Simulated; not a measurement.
# Te2Pt (1T monolayer): the gap up the ladder of methods

Aim: the gap of Te2Pt (1T monolayer) at several levels of theory on one structure, with the time that each takes.

Method: density functionals, hybrids and G0W0, plane waves, PAW.

## (1) The starting structure

The cell holds 3 atoms: 1 Pt and 2 Te. Cell: a = 3.930 Å, b = 3.930 Å, c = 28.800 Å, α = 90.0°, β = 90.0°, γ = 120.0°. Vacuum lies along c.

The structure was relaxed with PBEsol-D3(BJ). At the settings of the band run the largest force is still 0.05 eV/Å. The runs that relaxed it are not among those shown. Spin-orbit coupling is left out unless a step names it. The Coulomb interaction is cut off across the vacuum.

The logs state that the PAW files were generated under PBE.

## (2) PBEsol on the 6×6×1 mesh

Levels along a band path and on the mesh show where this functional puts the band edges.

This step: DFT, PBEsol, plane waves, PAW; PAW set soft_1.

Contents of input.yaml:

```yaml
crystal:
  lattice:
    - [3.9298298494, 0.0, 0.0]
    - [-1.9649149247, 3.4033324822, 0.0]
    - [0.0, 0.0, 28.8]
  atoms:
    - { symbol: Pt, position: [0.0, 0.0, 0.5] }
    - { symbol: Te, position: [0.3333333333, 0.6666666667, 0.5483629656] }
    - { symbol: Te, position: [0.6666666667, 0.3333333333, 0.4516370344] }
  periodic: [true, true, false]
kpoints:
  mp_grid: { grid: [6, 6, 1] }
  band_path:
    path:
      - [0, 0, 0]
      - [0.5, 0, 0]
      - [0.3333333333333, 0.3333333333333, 0]
      - [0, 0, 0]
    npoints: 10
hamiltonian:
  xc: pbesol
  pseudopotentials: { kind: paw, paw: { folder: soft_1 }, xc_functional: pbe }
scf:
  occupations: { method: fermi_dirac, width: 0.02 }
  n_extra_bands: 5
output:
  eigenvalues: true
  forces: true
  stress: true
  write_density: true
  write_potential: true
  elf: true
  volumetric_format: npy
```

Started as:

```bash
> dft run input.yaml --threads 4 --pin off --max-ram 17510MiB --backend cpu --events-out ev --progress --plain --runs-dir out
```

Numbers of over 12 decimals in the logs are rounded to 6 here.

The log of the run:

```text
scf.n_extra_bands = 5 over 25 filled bands (N_el = 50.0): the run solves 30 bands
Engine: dft, aarch64-unknown-linux-gnu
Pseudopotentials: kind: paw
Pseudopotential: Pt, paw, valence charge 18, recommended cutoff 420 eV (normal), soft_1/Pt.paw
Pseudopotential: Te, paw, valence charge 16, recommended cutoff 420 eV (normal), soft_1/Te.paw
Functional definition: PBEsol
  exchange = pbesol_x
  correlation = pbesol_c
Crystal: 3 atoms, lattice volume = 385.186 Å³
Basis set: ecut = 420 eV, 7609 PW (Γ), exchange–correlation on 54×54×400 points (8 copies of the dense FFT grid, shifted against one another)
Bands: 30, of which v1, the nominal top of the filled ones, is band 25 counted from 1 (24 counted from 0)
Symmetry: 12 space group operations
Space group: P-3m1 (ITA 164), of the structure as read, at distance tolerance 7.3e-5 Å
k-points: 7 of 36
Non-local potential: Pt, projectors of the file, l = 0: 3, l = 1: 2, l = 2: 2, l = 3: 1
Non-local potential: Te, projectors of the file, l = 0: 2, l = 1: 2, l = 2: 2, l = 3: 1
PAW form: soft (Blöchl's): semilocal exchange-correlation on the pseudo side does not see the compensation charge
PAW frozen core: Pt, regenerated for the run's functional, and the local potential with it (the file was generated under x = pbe(κ = 0.804, μ = 0.219515), c = pbe(β = 0.066725))
PAW frozen core: Te, regenerated for the run's functional, and the local potential with it (the file was generated under x = pbe(κ = 0.804, μ = 0.219515), c = pbe(β = 0.066725))
PAW one-centre angular grid: Pt, 590 points (default); XC on 64 Gauss nodes
PAW one-centre angular grid: Te, 590 points (default); XC on 64 Gauss nodes
Initial density: superposition of atomic densities (neutral atoms: chi_scale 0, normalization atom)
Initial wavefunctions: pseudopotential atomic-orbital guess
Functional: x = pbesol(κ = 0.804, μ = 0.123457), c = pbesol(β = 0.046)
SCF iter   1: F=—  HF=-26190.066351 eV  |F-HF|=—  |Δ(HF+E_count)|=         —  Δρ=2.66e-2  dr2=2.53e0  ethr=3.10e-3  ⟨swp⟩=17.3  Hψ=1564  notcnv=0
preconditioner: auto → Resta (q_TF=auto, 1.941 Å⁻¹)  ε∞=2.1  [insulator: Δε(μ)=1.273 eV  Ē_g=8.527 eV  σ=0.020 eV  W_gap=1.00  n_scr=46 (ndim 8)  ℏωp=8.9 eV  f_vac=0.760  D(μ)=0.00/eV (n_scr^D=0)  ε∞_Penn≈2.1  vacuum switching on, ρ_ref=5.3e-3 e/Å³]
SCF iter   2: F=—  HF=-26189.825710 eV  |F-HF|=—  |Δ(HF+E_count)|=   2.41e-1  Δρ=1.39e-2  dr2=1.64e0  ethr=3.10e-3  ⟨swp⟩=4.0  Hψ=570  notcnv=0  defer=7
SCF iter   3: F=—  HF=-26189.532829 eV  |F-HF|=—  |Δ(HF+E_count)|=   2.93e-1  Δρ=6.89e-3  dr2=9.20e-2  ethr=3.10e-3  ⟨swp⟩=3.0  Hψ=361  notcnv=0  defer=2
SCF iter   4: F=—  HF=-26189.513398 eV  |F-HF|=—  |Δ(HF+E_count)|=   1.94e-2  Δρ=1.30e-3  dr2=4.32e-3  ethr=1.84e-4  ⟨swp⟩=3.4  Hψ=406  notcnv=0  defer=3
SCF iter   5: F=—  HF=-26189.513299 eV  |F-HF|=—  |Δ(HF+E_count)|=   9.88e-5  Δρ=2.65e-4  dr2=1.94e-4  ethr=8.64e-6  ⟨swp⟩=4.3  Hψ=544  notcnv=0  defer=3
SCF iter   6: F=—  HF=-26189.513342 eV  |F-HF|=—  |Δ(HF+E_count)|=   4.26e-5  Δρ=7.08e-5  dr2=2.74e-5  ethr=3.89e-7  ⟨swp⟩=3.9  Hψ=545  notcnv=0  defer=3
SCF iter   7: F=—  HF=-26189.513333 eV  |F-HF|=—  |Δ(HF+E_count)|=   9.16e-6  Δρ=1.28e-5  dr2=7.81e-7  ethr=5.48e-8  ⟨swp⟩=3.3  Hψ=425  notcnv=0  defer=3
SCF iter   8: F=-26189.513334 eV  HF=-26189.513334 eV  |F-HF|=2.37e-8  |Δ(HF+E_count)|=   9.31e-7  Δρ=2.61e-6  dr2=2.03e-8  ethr=2.00e-10  ⟨swp⟩=25.0  Hψ=2264  notcnv=0
SCF 1 converged in 8 iterations: F = -26189.513334 eV  dr2 = 2.03e-8
[...]
NSCF: frozen V_eff on 31 k-points
WARN: The output density's exchange-correlation potential varies sharply where the density is thin. Do not read a vacuum level from v_tot or v_xc, or from such a field of the output density. On a cell that repeats whose density bears no net charge and no dipole along the vacuum's axis use v_es (v_loc + v_h of the components); under efield.dipole_correction with no amplitude use v_es + v_field, which holds any externa [...]
SCF converged after 8 iterations
Free energy (F): -26189.513334 eV
Harris-Foulkes:  -26189.513334 eV  (|F-HF|=2.37e-8)
Internal energy: -26189.513334 eV  (E = F + TS)
E sigma→0 (E₀):  -26189.513334 eV
Fermi energy:    -4.247591 eV
--- Per-component energies (eV) ---
  E_band       = -1599.700693
  E_kinetic    = 943.787093
  E_local      = -103123.521916  (includes V_loc(G=0)·N_el)
  E_nonlocal   = 343.057731
  E_hartree    = 50913.060954
  E_xc         = -474.812816
  E_vxc        = -475.674709  (∫ρ·V_xc dr)
  E_paw        = -18533.506432  (= ΣΔE_a)
  E_vpaw       = -1113.467504  (= ΣTr[D̂ρ^β])
  E_aug_tail   = 0.001266  (compensation charges beyond the density's cutoff)
  E_ewald      = 43741.384133
  E_core_change = 1.036654  (= ΣΔE_core)
  E_smearing   = -0.000000  (= −TS)
  E_closure    = -0.000000  (closes the sum)
  Σ components = -26189.513334   (vs F -26189.513334, Δ=0.00e0)
--- Forces (eV/Å), atoms counted from 1 ---
  atom   1  Pt     0.00000000    -0.00000000     0.00000000
  atom   2  Te    -0.00000000     0.00000000     0.05303801
  atom   3  Te    -0.00000000     0.00000000    -0.05303801
  max |Σ_I F_I| component: 5.78e-19 eV/Å
--- 2D stress c σ (N/m, compression-positive) ---
        1.081074      -0.000000       0.000000
       -0.000000       1.081074       0.000000
        0.000000       0.000000       0.000000
  P = ½ c Tr σ = 1.0811 N/m
--- Band table (eV; the first three rows and the last of 7) ---
  k-point 0: bands = [... 21 lower, -6.8089, -5.5428, -4.6856, -4.6856, -2.2401, -2.2401, -0.8398 (-0.8408°), -0.7200, ... 1 higher]
  k-point 1: bands = [... 21 lower, -7.3015, -5.5247, -5.1351, -4.9987, -3.7463, -2.5884, -0.2405, -0.1250, ... 1 higher]
  k-point 2: bands = [... 21 lower, -7.7489, -6.8127, -6.0338, -5.8302, -3.5048, -2.6528, -1.3512, 0.5199, ... 1 higher]
  k-point 6: bands = [... 21 lower, -8.0420, -7.4836, -6.4959, -6.4959, -3.7171, -3.7171, -0.3516, 1.8436, ... 1 higher]
  ° read free of the cell's end (the report's vacuum.weakly_bound_levels)
```

Wall time 3.9 s (4 threads of Arm Neoverse V1, shared host); peak memory 0.68 GiB; 14 s of CPU time.

Reading the cycles: dr2 is the Hartree energy of the density residual (eV), the measure of convergence; HF is the Harris–Foulkes estimate of the energy, which meets the free energy F at convergence.

Numbers from this step:

| Item | Value |
| --- | --- |
| filled bands | 25 |
| gap | 0.6119 eV |
| valence top at | Γ |
| conduction bottom at | k = (0.233, 0.233, 0.000) |
| least direct gap | 1.164 eV |
| cell height | 28.80 Å |
| thickness between outer atoms | 2.786 Å |
| ionisation potential (top face) | 4.685 eV |
| electron affinity (top face) | 4.074 eV |

Over mesh and path the gap is 0.612 eV, from k = Γ to k = (0.233, 0.233, 0.000). The least direct gap found is 1.164 eV, at k = (0.200, 0.000, 0.000). On the 6×6×1 mesh alone the same run gives 0.913 eV, so that mesh misses an edge of PBEsol: 0.913 − 0.612 = +0.301 eV. The program's warnings for this run: xc potential rough in thin density.

## (3) PBEsol+SOC on the 6×6×1 mesh

This run has two-component orbitals with spin-orbit coupling.

This step: DFT, PBEsol with spin-orbit coupling, plane waves, PAW; PAW set soft_1.

input.yaml, the sections that differ from step 2:

```yaml
kpoints:
  mp_grid: { grid: [6, 6, 1] }
  band_path:
    path:
      - [0.0, 0.0, 0.0]
      - [0.5, 0.0, 0.0]
      - [0.3333333333, 0.3333333333, 0.0]
      - [0.2333333333, 0.2333333333, 0.0]
      - [0.2, 0.0, 0.0]
    npoints: 1
hamiltonian:
  xc: pbesol
  pseudopotentials: { kind: paw_fr, paw: { folder: soft_1 }, xc_functional: pbe }
scf:
  occupations: { method: fermi_dirac, width: 0.02 }
  n_extra_bands: 10
magnetization:
  noncollinear: true
  spin_orbit: true
# crystal, output: as in step 2
```

The log of the run:

```text
[...]
non-collinear run that drives no moment, with spin-orbit: no starting moment large enough to seed its density (crystal.atoms[].spin), no starting occupations that ask for one, no magnetisation constraint and no magnetic field, so the semilocal B_xc is pinned to zero
Crystal: 3 atoms, lattice volume = 385.186 Å³
Basis set: ecut = 420 eV, 7609 PW (Γ), exchange–correlation on 54×54×400 points (8 copies of the dense FFT grid, shifted against one another)
Bands: 60, of which v1, the nominal top of the filled ones, is band 50 counted from 1 (49 counted from 0)
Symmetry: 12 space group operations + 12 with time reversal
[...]
k-points: 7 of 36
Projection manifold: j_resolved (fully-relativistic pseudo-atomic orbitals)
[...]
--- Forces (eV/Å), atoms counted from 1 ---
  atom   1  Pt     0.00000000     0.00000000     0.00000000
  atom   2  Te    -0.00000000    -0.00000000     0.05897392
  atom   3  Te     0.00000000     0.00000000    -0.05897392
  max |Σ_I F_I| component: 5.78e-28 eV/Å
--- 2D stress c σ (N/m, compression-positive) ---
        1.160530      -0.000000       0.000000
       -0.000000       1.160530       0.000000
        0.000000       0.000000       0.000000
  P = ½ c Tr σ = 1.1605 N/m
--- Band table (eV; the first three rows and the last of 7) ---
  k-point 0: bands = [... 46 lower, -4.8547, -4.8547, -4.2737, -4.2737, -2.3842, -2.3842, -2.1035, -2.1035, ... 6 higher]
  k-point 1: bands = [... 46 lower, -5.1426, -5.1426, -4.7623, -4.7623, -3.7279, -3.7279, -2.5930, -2.5930, ... 6 higher]
  k-point 2: bands = [... 46 lower, -6.2714, -6.2714, -5.5807, -5.5807, -3.5041, -3.5041, -2.6447, -2.6447, ... 6 higher]
  k-point 6: bands = [... 46 lower, -6.4665, -6.4665, -6.3901, -6.3901, -3.7458, -3.7458, -3.6768, -3.6768, ... 6 higher]
  ° read free of the cell's end (the report's vacuum.weakly_bound_levels)
[key lines of the parts left out:]
SCF converged after 8 iterations
Magnetization: |M| = 0.0000 μB,  M = (+0.0000, +0.0000, +0.0000) μB
Free energy (F): -26228.759385 eV
Fermi energy:    -4.050247 eV
```

It took 18 s on 4 threads; peak memory 1.5 GiB; 67 s of CPU time.

This step gave:

```yaml
gap: 0.2093 eV
valence_top_at: Γ
conduction_bottom_at: k = (0.233, 0.233, 0.000)
least_direct_gap: 0.9045 eV
cell_height: 28.80 Å
thickness_between_outer_atoms: 2.786 Å
ionisation_potential_top_face: 4.274 eV
electron_affinity_top_face: 4.064 eV
```

Over mesh and listed points the gap is 0.209 eV, from k = Γ to k = (0.233, 0.233, 0.000). The least direct gap found is 0.904 eV, at k = (0.200, 0.000, 0.000). PBEsol+SOC against PBEsol: 0.209 − 0.612 = −0.403 eV, with the same mesh, set of files (read in its fully relativistic form for the spin-orbit run) and cutoff, and both edges at the same k points. The spin-orbit run sees mesh and listed points alone, so its gap is an upper bound: the coupling can move an edge off these points, and the change over the zone, its sign included where it is small, is not known.

## (4) HSE06 on the 3×3×1 mesh

HSE06 mixes in a quarter of exact exchange at short range.

This step: DFT, HSE06, plane waves, PAW; PAW set soft_1.

Contents of input.yaml:

```yaml
crystal:
  lattice:
    - [3.9298298494, 0.0, 0.0]
    - [-1.9649149247, 3.4033324822, 0.0]
    - [0.0, 0.0, 28.8]
  atoms:
    - { symbol: Pt, position: [0.0, 0.0, 0.5] }
    - { symbol: Te, position: [0.3333333333, 0.6666666667, 0.5483629656] }
    - { symbol: Te, position: [0.6666666667, 0.3333333333, 0.4516370344] }
  periodic: [true, true, false]
kpoints:
  mp_grid: { grid: [3, 3, 1] }
  band_path:
    path:
      - [0.0, 0.0, 0.0]
      - [0.5, 0.0, 0.0]
      - [0.3333333333, 0.3333333333, 0.0]
      - [0.2333333333, 0.2333333333, 0.0]
      - [0.2, 0.0, 0.0]
    npoints: 1
hamiltonian:
  xc: hse06
  pseudopotentials: { kind: paw, paw: { folder: soft_1 } }
scf:
  occupations: { method: fixed }
  n_extra_bands: 5
output:
  eigenvalues: true
```

The log of the run:

```text
[...]
davidson cushion auto → on  (no smearing: the cushion is to keep the highest requested band from converging to the state above it; pin scf.eigensolver.cushion to override)
Crystal: 3 atoms, lattice volume = 385.186 Å³
Basis set: ecut = 420 eV, 7609 PW (Γ)
Bands: 30, of which v1, the nominal top of the filled ones, is band 25 counted from 1 (24 counted from 0)
Symmetry: 12 space group operations
[...]
k-points: 3 of 9
[...]
Internal energy: -26497.145177 eV  (E = F + TS)
E sigma→0 (E₀):  -26497.145177 eV
Fermi energy:    -4.798329 eV
[...]
--- Band table (eV) ---
  k-point 0: bands = [... 21 lower, -7.3975, -5.6585, -4.7983, -4.7983, -1.8447, -1.8447, -0.6125, -0.3862, ... 1 higher]
  k-point 1: bands = [... 21 lower, -8.4350, -7.3285, -6.3751, -6.0918, -3.1506, -2.2356, -0.7556, 0.8338, ... 1 higher]
  k-point 2: bands = [... 21 lower, -9.0273, -7.8347, -7.0787, -7.0787, -3.3492, -3.3492, 0.3009, 2.3285, ... 1 higher]
  the weakly bound empty levels are not read free of the cell's end (exact_exchange)
[key lines of the parts left out:]
Free energy (F): -26497.145177 eV
```

The job ended after 50 s (4 threads; peak memory 2.4 GiB).

This step gave:

```yaml
gap: 1.032 eV
valence_top_at: Γ
conduction_bottom_at: k = (0.233, 0.233, 0.000)
least_direct_gap: 1.625 eV
ionisation_potential_top_face: 4.798 eV
electron_affinity_top_face: 3.767 eV
exact_exchange_fraction: 0.25
```

Over mesh and listed points the gap is 1.032 eV, from k = Γ to k = (0.233, 0.233, 0.000). The least direct gap found is 1.625 eV, at k = (0.200, 0.000, 0.000). On the 3×3×1 mesh alone the same run gives 1.449 eV, so that mesh misses an edge of HSE06: 1.449 − 1.032 = +0.417 eV. HSE06 against PBEsol: 1.032 − 0.612 = +0.420 eV. The runs also differ in mesh (6×6×1 and 3×3×1), so how much of this comes from the functional alone is not known.

## (5) G0W0@PBEsol, 6×6×1 mesh, 458 empty bands, screening to 65 eV, PAW set soft_1 files

G0W0 replaces the xc potential by a self-energy built once from the orbitals of the start. Levels are corrected in the window of bands that the input names, at points of the mesh.

This step: G0W0 on PBEsol, plane waves, PAW; PAW set soft_1.

Contents of input.yaml:

```yaml
crystal:
  lattice:
    - [3.9298298494, 0.0, 0.0]
    - [-1.9649149247, 3.4033324822, 0.0]
    - [0.0, 0.0, 28.8]
  atoms:
    - { symbol: Pt, position: [0.0, 0.0, 0.5] }
    - { symbol: Te, position: [0.3333333333, 0.6666666667, 0.5483629656] }
    - { symbol: Te, position: [0.6666666667, 0.3333333333, 0.4516370344] }
  periodic: [true, true, false]
kpoints:
  mp_grid: { grid: [6, 6, 1] }
hamiltonian:
  xc: pbesol
  pseudopotentials: { kind: paw, paw: { folder: soft_1 }, xc_functional: pbe }
scf:
  occupations: { method: fixed }
  convergence: { dr2_threshold: 1.0e-10 }
gw:
  n_empty_bands: 458
  ecut_chi: 65.0
  qp_bands: [v2, c2]
  qp_kpoints: band_edges
  screening: { model: contour_deformation }
```

The log of the run:

```text
[...]
Crystal: 3 atoms, lattice volume = 385.186 Å³
Basis set: ecut = 420 eV, 7609 PW (Γ)
Bands: 30, of which v1, the nominal top of the filled ones, is band 25 counted from 1 (24 counted from 0)
Symmetry: 12 space group operations
[...]
k-points: 7 of 36
[...]
1    27     -2.5883   -14.8384    -3.0856   -18.4271  0.6670    -2.0735    -2.0852  root
[...]
6    24     -6.4958   -23.5545     3.1209   -20.2973  0.6632    -6.6332    -6.6321  root
     6    25     -6.4958   -23.5545     3.1209   -20.2973  0.6632    -6.6332    -6.6321  root
     6    26     -3.7171   -14.0040    -2.8165   -17.2751  0.6956    -3.2484    -3.2625  root
     6    27     -3.7171   -14.0040    -2.8165   -17.2751  0.6956    -3.2484    -3.2625  root
[key lines of the parts left out:]
SCF converged after 10 iterations
Free energy (F): -26189.513333 eV
Fermi energy:    -4.685559 eV
```

Elapsed: 2.7 min, on 4 threads; peak memory 3.1 GiB; 11 min of CPU time.

This step gave:

- bands summed: 483
- plane waves in the screening matrix: 475
- G0W0 gap over the corrected points: 1.450 eV
- k of the valence top: 0, 0, 0
- k of the conduction bottom: 0.1667, 0.1667, 0
- starting gap on the mesh: 0.9130 eV
- Z at the valence top: 0.7034
- Z at the conduction bottom: 0.7014
- least direct G0W0 gap over the corrected points: 1.844 eV

Over 6 of 7 irreducible mesh points the G0W0 gap is 1.450 eV, from k = Γ to k = (0.167, 0.167, 0.000). The PBEsol gap of this run on the mesh is 0.913 eV. The two states that bound the G0W0 gap lie that far apart at the start, so the correction of the gap is 1.450 − 0.913 = +0.537 eV.

[end of part 1 of 2]

[Paths, hosts, dates, memory and timing lines, banners, echoed tables and standing remarks are left out of the program output.]

[Logs are printed without paths, hosts, clocks, repeated set-up lines and the standing remarks that a program may print on its own settings, such as how far it seeks lower states.]

[Runs of the session that timed out or met a known fault of the program may be left out.]

[Cells called generated may have been cut or substituted from an entry of the Crystallography Open Database or the Materials Project.]

[Hosts, paths, dates, database ids (printed as entryN), source tags and the programs' standing remarks are cut or masked in the printed files.]
